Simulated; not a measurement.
# SiC/NbB2: a contact from a semiconductor to a metal, part 3 of 5

Wanted: barrier heights, local density of states and T(E) for SiC/NbB2. The semiconductor is SiC zinc blende(111), undoped, with its far face capped by hydrogen, and the metal is NbB2 AlB2(0001), in direct contact. After relaxation the nearest pair at the metal is B–Si at 2.89 Å, at a slant, too long for a bond. The common net has a side of 3.097 Å, which strains the semiconductor by +0.0 % and the metal by -0.4 %, against typed lattice constants near PBE's. The first steps treat the bulk crystals alone.

PBE DFT, plane waves, PAW files (the session's first sound run).

So far. Step 4 (Relaxing the interfaces): The largest force component on a free atom ends at 0.016 eV/Å. At one or more of this run's solves the program warned of density in the dipole ramp over its bound, where dipole, forces and levels can be off.

### Step 5. The contact's transmission, atomic planes in the barrier 6, gap between the electrodes 9.92 Å

This step: PBE DFT, plane waves, PAW files; ballistic transmission by layer matching between semi-infinite leads.

System of this step: SiC/NbB2. The cell holds 39 atoms: 10 C, 10 Si, 12 B, 6 Nb and 1 H. Cell: a = 3.097 Å, b = 3.097 Å, c = 59.208 Å, α = 90.0°, β = 90.0°, γ = 120.0°. Regions: left electrode, 14 atoms (7 C and 7 Si); barrier, 6 atoms (3 C and 3 Si); right electrode, 18 atoms (12 B and 6 Nb). Vacuum lies along c.

The semiconductor is one lead and the metal the other. The lead's open channels mark its band edges against the Fermi level.

Contents of input.yaml:

```yaml
crystal:
  lattice:
    - [3.097, 0.0, 0.0]
    - [-1.5485, 2.6820806755, 0.0]
    - [0.0, 0.0, 59.2084469833]
  atoms:
    - { symbol: C, position: [0.66666667, 0.33333333, 0.1368048043] }
    - { symbol: Si, position: [0.0, 0.0, 0.1474808035] }
    - { symbol: C, position: [0.0, 0.0, 0.1795127718] }
    - { symbol: Si, position: [0.33333333, 0.66666667, 0.190188771] }
    - { symbol: C, position: [0.33333333, 0.66666667, 0.2222207393] }
    - { symbol: Si, position: [0.66666667, 0.33333333, 0.2328967385] }
    - { symbol: C, position: [0.66666667, 0.33333333, 0.2649287068] }
    - { symbol: Si, position: [0.0, 0.0, 0.2756047061] }
    - { symbol: C, position: [0.0, 0.0, 0.3076366744] }
    - { symbol: Si, position: [0.33333333, 0.66666667, 0.3183126736] }
    - { symbol: C, position: [0.33333333, 0.66666667, 0.3503446419] }
    - { symbol: Si, position: [0.66666667, 0.33333333, 0.3610206411] }
    - { symbol: C, position: [0.66666667, 0.33333333, 0.3930437756] }
    - { symbol: Si, position: [0.0, 0.0, 0.4037174961] }
    - { symbol: C, position: [0.0, 0.0, 0.4357462083] }
    - { symbol: Si, position: [0.33333333, 0.66666667, 0.4464103334] }
    - { symbol: C, position: [0.33333333, 0.66666667, 0.4784655726] }
    - { symbol: Si, position: [0.66666667, 0.33333333, 0.4891393249] }
    - { symbol: C, position: [0.66666667, 0.33333333, 0.5213344137] }
    - { symbol: Si, position: [0.0, 0.0, 0.5323258023] }
    - { symbol: B, position: [0.33333333, 0.66666667, 0.5706968479] }
    - { symbol: B, position: [0.66666667, 0.33333333, 0.5718598875] }
    - { symbol: Nb, position: [0.0, 0.0, 0.6002134823] }
    - { symbol: B, position: [0.33333333, 0.66666667, 0.6278028297] }
    - { symbol: B, position: [0.66666667, 0.33333333, 0.6278028297] }
    - { symbol: Nb, position: [0.0, 0.0, 0.656021807] }
    - { symbol: B, position: [0.33333333, 0.66666667, 0.6842407844] }
    - { symbol: B, position: [0.66666667, 0.33333333, 0.6842407844] }
    - { symbol: Nb, position: [0.0, 0.0, 0.7124597618] }
    - { symbol: B, position: [0.33333333, 0.66666667, 0.7406787391] }
    - { symbol: B, position: [0.66666667, 0.33333333, 0.7406787391] }
    - { symbol: Nb, position: [0.0, 0.0, 0.7688977165] }
    - { symbol: B, position: [0.33333333, 0.66666667, 0.7971166939] }
    - { symbol: B, position: [0.66666667, 0.33333333, 0.7971166939] }
    - { symbol: Nb, position: [0.0, 0.0, 0.8253356712] }
    - { symbol: B, position: [0.33333333, 0.66666667, 0.8535546486] }
    - { symbol: B, position: [0.66666667, 0.33333333, 0.8535546486] }
    - { symbol: Nb, position: [0.0, 0.0, 0.8817736259] }
    - { symbol: H, position: [0.66666667, 0.33333333, 0.1182263741] }
kpoints:
  mp_grid: { grid: [12, 12, 1] }
scf:
  occupations: { method: fermi_dirac, width: 0.1 }
  max_iter: 150
hamiltonian:
  xc: pbe
efield:
  axis: 3
  dipole_correction: true
output:
  transmission:
    kmesh: [18, 18]
    e_range: [-2.5, 2.5]
    de: 0.05
    leads: [[5, 7], [29, 32]]
  dos: { projected: true, e_range: [-6, 5], de: 0.05 }
  write_potential: true
  write_density: true
  volumetric_format: npy
  elf: true
```

On the command line:

```bash
$ dft run input.yaml --threads 4 --pin off --max-ram 10240MiB --backend cpu --events-out ev --progress --plain --runs-dir out
```

Numbers of over 12 decimals in the logs are rounded to 6 here.

The program printed:

```text
[...]
Crystal: 39 atoms, lattice volume = 491.809 Å³
Basis set: ecut = 420 eV, 9557 PW (Γ)
Bands: 137, of which v1, the nominal top of the filled ones, is band 98 counted from 1 (97 counted from 0)
Symmetry: 6 space group operations
[...]
k-points: 19 of 144 (time reversal used)
[...]
SCF iter   1: F=—  HF=-38081.697178 eV  |F-HF|=—  |Δ(HF+E_count)|=         —  Δρ=5.96e-3  dr2=1.53e1  ethr=1.77e-3  p=-0.124 e·Å  D=-4.55e-2 V/Å  ΔV_dip=2.69 eV  dr2_dipole=3.23e0  V_vac-E_F(+/−)=4.76/2.06 eV  ⟨swp⟩=11.3  Hψ=15639  notcnv=0  defer=125
[...]
SCF iter  15: F=-38081.570551 eV  HF=-38081.570551 eV  |F-HF|=3.74e-8  |Δ(HF+E_count)|=   1.20e-8  Δρ=2.35e-6  dr2=6.48e-8  ethr=5.13e-11  p=-0.067 e·Å  D=-2.48e-2 V/Å  ΔV_dip=1.47 eV  dr2_dipole=9.25e-11  V_vac-E_F(+/−)=4.58/3.13 eV  ⟨swp⟩=24.5  Hψ=11205  notcnv=0
[...]
SCF 1 converged in 15 iterations: F = -38081.570551 eV  dr2 = 6.48e-8
[...]
transmission: 175 of 1739 steps passed
transmission: 348 of 1739 steps passed
[...]
transmission: 1739 of 1739 steps passed
WARN: The output density's exchange-correlation potential varies sharply where the density is thin. Do not read a vacuum level from v_tot or v_xc, or from such a field of the output density. On a cell that repeats whose density bears no net charge and no dipole along the vacuum's axis use v_es (v_loc + v_h of the components); under efield.dipole_correction with no amplitude use v_es + v_field, which holds any externa [...]
SCF converged after 15 iterations
Free energy (F): -38081.570551 eV
[...]
Internal energy: -38081.323680 eV  (E = F + TS)
E sigma→0 (E₀):  -38081.447115 eV
Entropy (-TS):   -0.246871 eV (-6.330 meV/atom)
Fermi energy:    9.760953 eV
Dipole field:    D = -0.024811 V/Å  (p = -0.067435 e·Å, saw-weighted, corrected)
Work function:   Φ+ = 4.5796 eV (in doubt: plateau slope 1.6e-1 eV/Å)   Φ− = 3.1337 eV
[...]
Vacuum region:   at the solve's end the planar-averaged density reaches 1.43e-3 e/Å³ inside the ramp window [0.9331, 0.0669] (bound 1e-5 e/Å³)
[...]
--- Band table (eV; the first three rows and the last of 19) ---
  k-point 0: bands = [... 94 lower, 8.7350, 9.0780, 9.1494, 9.1494, 9.1767, 9.1767, 9.3839, 9.7764, ... 35 higher]
  k-point 1: bands = [... 94 lower, 8.8737, 8.9008, 9.0558, 9.2381, 9.5635, 9.5796, 9.6160, 9.9100, ... 35 higher]
  k-point 2: bands = [... 94 lower, 8.7984, 9.2230, 9.2407, 9.5508, 9.7317, 9.8821, 9.9075, 10.0240, ... 35 higher]
  k-point 18: bands = [... 94 lower, 9.1009, 9.1010, 9.7910, 10.1325, 10.1545, 10.9161, 10.9852, 10.9854, ... 35 higher]
--- Transmission ---
  basis      : 73 plane waves across, 47 finite elements along
  points     : 37, standing for a mesh of 18 x 18
  energies   : 101 from -2.500000 to 2.500000 eV about the Fermi level, 0.050000 eV apart; the leads are filled to 0.000000 eV, and channels, transmission and decay are at 0.000000 eV
  crystal 0  : C1Si1, at the sites [5, 7], period 2.5287 Å, over 24.02 Å; its Hamiltonian steps by up to 5.2 meV
    offset         : up to 0.0000 Å between an atom of the period and one for which it stands
    channels       : 0.000000e0 a spin
    conductance    : none, the energies end too early or step too widely for 300 K: set another output.transmission.e_range or a lower de, or, where they end at an eighth of basis.ecutwfc, a higher one
    slowest decay  : 0.1417 /Å at (0.5000, 0.0000)
  crystal 1  : Nb1B2, at the sites [29, 32], period 3.3416 Å, over 16.71 Å; its Hamiltonian steps by up to 18.0 meV
[...]
channels       : 1.330247e0 a spin
[...]
slowest decay  : 0.0470 /Å at (0.3333, 0.3333)
  junction   : crystal 0 to crystal 1, 19.48 to 41.92 Å
    transmission   : 0.000000e0 a spin
[...]
```

Run time: 3 min. Hardware: 4 threads of Arm Neoverse V2, shared host; peak memory 2.5 GiB; 12 min of CPU time.

Reading the cycles: dr2 is the Hartree energy of the density residual (eV), the measure of convergence; HF is the Harris–Foulkes estimate of the energy, which meets the free energy F at convergence.

Numbers from this step:

* free energy: -38081.5706 eV
* Fermi energy: 9.761 eV
* level to which the leads are filled: 0 eV from the Fermi level
* transmission at the Fermi level (a spin, zone mean): 0
* channels of the lower lead: 0
* channels of the upper lead: 1.330
* potential step in the lower lead: 5.2 meV
* potential step in the upper lead: 18 meV

One spin. Transmission, zone mean against energy, zero at the Fermi level:

```
energy (eV)  transmission, zone mean
     -2.400                    0.179
     -2.200                   0.0867
     -2.000                   0.0824
     -1.800                   0.0733
     -1.600                   0.0572
     -1.400                   0.0418
     -1.200                   0.0199
     -1.000                        0
     -0.800                        0
     -0.600                        0
     -0.400                        0
     -0.200                        0
      0.000                        0
      0.200                        0
      0.400                        0
      0.600                  0.00309
      0.800                  0.00571
      1.000                   0.0126
      1.200                   0.0328
      1.400                   0.0878
      1.600                    0.122
      1.800                    0.134
      2.000                   0.0745
      2.200                   0.0937
      2.400                    0.100
```

One spin. Open channels, zone mean against energy, zero at the Fermi level:

```
energy (eV)  lower lead  upper lead
      -2.50        1.41       0.583
      -2.35        1.39       0.528
      -2.25        1.28       0.343
      -2.10        1.01       0.269
      -1.95       0.769       0.231
      -1.80       0.620       0.225
      -1.70       0.583       0.188
      -1.55       0.435       0.324
      -1.40       0.324       0.509
      -1.30       0.213       0.528
      -1.15      0.0648       0.608
      -1.00           0       0.756
      -0.90           0       0.830
      -0.75           0       0.904
      -0.60           0        1.03
      -0.45           0       0.997
      -0.35           0        1.03
      -0.20           0        1.27
      -0.05           0        1.33
       0.00           0        1.33
       0.05           0        1.38
       0.20           0        1.55
       0.35     0.00926        1.57
       0.45      0.0278        1.74
       0.60      0.0648        1.81
       0.75      0.0648        2.03
       0.90       0.120        2.02
       1.00       0.139        2.03
       1.15       0.176        2.03
       1.30       0.213        1.85
       1.40       0.306        1.81
       1.55       0.306        1.70
       1.70       0.343        1.75
       1.80       0.361        1.73
       1.95       0.472        1.78
       2.10       0.528        1.66
       2.25       0.565        1.90
       2.35       0.602        1.92
       2.50       0.639        2.10
```

Projected DOS an atom over height of the atomic layer and energy from the Fermi level. Layers: H C Si C Si C Si C Si C Si C Si C Si C Si C Si C Si B2 Nb B2 Nb B2 Nb B2 Nb B2 Nb B2 Nb; projections on atoms miss part of the total, and the computed bands can run out at the top of the range; a column is the mean of 3 neighbouring layers, the last of those left over.

Values in states/eV, 22 rows by 11 columns, each cell a mean:
```
0.25 0.25 0.33 0.28 0.35 0.30 0.32 0.30 0.41 0.33 0.31
0.27 0.29 0.34 0.28 0.32 0.26 0.34 0.35 0.39 0.33 0.39
0.23 0.30 0.39 0.33 0.38 0.27 0.27 0.32 0.43 0.36 0.76
0.18 0.15 0.19 0.16 0.19 0.16 0.29 0.56 0.62 0.36 0.71
0.15 0.16 0.16 0.13 0.16 0.15 0.23 0.63 1.07 0.69 1.06
0.05 0.10 0.13 0.11 0.13 0.10 0.15 0.59 1.09 0.63 0.72
0.03 0.08 0.08 0.07 0.08 0.08 0.17 0.55 0.73 0.48 0.88
0.01 0.05 0.06 0.05 0.06 0.06 0.11 0.37 0.79 0.51 1.07
0.00 0.02 0.03 0.03 0.03 0.02 0.10 0.32 0.78 0.43 0.82
0.00 0.00 0.01 0.01 0.01 0.02 0.22 0.35 0.60 0.37 0.80
0.00 0.00 0.00 0.00 0.00 0.03 0.22 0.31 0.47 0.31 0.82
0.00 0.00 0.00 0.00 0.00 0.01 0.02 0.16 0.33 0.20 0.76
0.10 0.11 0.08 0.14 0.07 0.11 0.05 0.17 0.18 0.11 0.42
0.20 0.32 0.23 0.37 0.22 0.34 0.28 0.49 0.18 0.09 0.17
0.28 0.57 0.39 0.56 0.39 0.51 0.29 0.33 0.21 0.13 0.37
0.34 0.65 0.42 0.59 0.44 0.62 0.34 0.38 0.33 0.20 0.53
0.33 0.62 0.46 0.62 0.45 0.63 0.38 0.30 0.45 0.31 0.51
0.34 0.63 0.49 0.61 0.46 0.60 0.45 0.50 0.71 0.53 0.59
0.30 0.61 0.48 0.57 0.49 0.59 0.46 0.61 0.78 0.69 0.60
0.34 0.47 0.36 0.45 0.38 0.46 0.40 0.56 0.85 0.73 0.58
0.34 0.35 0.33 0.39 0.31 0.39 0.37 0.38 0.50 0.46 0.41
0.42 0.33 0.32 0.37 0.33 0.40 0.34 0.35 0.39 0.40 0.34
```
Columns: height of the atomic layer (Å) from 7.94 to 50.5 (not evenly spaced); rows upwards: energy from the Fermi level (eV) from -6 to 5.

Electrostatic potential energy in the ca plane at fractional y = 0.333, with atoms of C and Si and B and H within 0.2 Å of it. With pseudopotentials it is smooth inside the atoms' cores, unlike the true potential.

Ten even steps from '0' (-44 eV) to '9' (14 eV), each cell a mean:
```
99999999999999999999987889999998999975568987
99999999999999999986741379999999999850026731
99999999999999999961410069999999999730005610
99999999999999999987751489999999999851027841
99999999999999999999998889999988899986578988
99999999999999999999998878999887899988899998
99999999999999999999998777899877899999999998
99999999999999999999998888999888899998889998
```
Columns run along c (16.0 Å, from fractional 0.00 to 0.27 of the cell; values clipped at the 3rd and 97th percentile), rows up along a (3.1 Å). Atoms in or near the plane, at fractional coordinates: C at (0.14, 0.67), Si at (0.23, 0.67), C at (0.26, 0.67), H at (0.12, 0.67).

ELF in the ca plane at fractional y = 0.333, with atoms of C and Si and B and H within 0.2 Å of it. It is the smooth field of the valence electrons, not physical close to the nuclei.

Ten even steps from '0' (0.02) to '9' (0.92), each cell a mean:
```
11245421247864467898522577774212367764211357
10001100124322797467411553255433563256423563
10000000022133897026401430036434650036534561
10011100135422798577511564365323564356422564
11356531247864457898522578864211367764211257
34689853357874113566533466652232246652232236
35799963456763101344443455542243235542243235
23689852357874224676533467752232246652232246
```
Columns run along c (16.0 Å, from fractional 0.42 to 0.69 of the cell), rows up along a (3.1 Å). Atoms in or near the plane, at fractional coordinates: Si at (0.49, 0.67), C at (0.52, 0.67), B at (0.57, 0.67), B at (0.63, 0.67), B at (0.68, 0.67).

Valence density in the ca plane at fractional y = 0.333, with atoms of C and Si and B and H within 0.2 Å of it. It is the smooth field of the valence electrons, not physical close to the nuclei.

Ten even steps from '0' (0.1 e/Å³) to '9' (1.8 e/Å³), each cell a mean:
```
00001221112343100012321111123321111122321111
00001100235896200023332111123332111123332111
00001000247997200022132101132132100123132100
00001111135785200023332111123332111123332111
00001221112343100012321111122321111122321111
21011221000111100011211233212221233212221233
21012221000011100011111354212211354212211255
10011221000122100011221233212221233212221233
```
Columns run along c (16.0 Å, from fractional 0.45 to 0.72 of the cell), rows up along a (3.1 Å). Atoms in or near the plane, at fractional coordinates: Si at (0.49, 0.67), C at (0.52, 0.67), B at (0.57, 0.67), B at (0.63, 0.67), B at (0.68, 0.67).

The semiconductor's channels close between -1.10 and +0.30 eV. In the worse lead the potential repeats within 18 meV, which the program lets pass. At one or more of this run's solves the program warned of density in the dipole ramp over its bound, where dipole, forces and levels can be off.

(Continued in part 4 of 5.)

[Logs are printed without paths, hosts, clocks, repeated set-up lines and the standing remarks that a program may print on its own settings, such as how far it seeks lower states.]

[Hosts, paths, dates, database ids (printed as entryN), source tags and the programs' standing remarks are cut or masked in the printed files.]
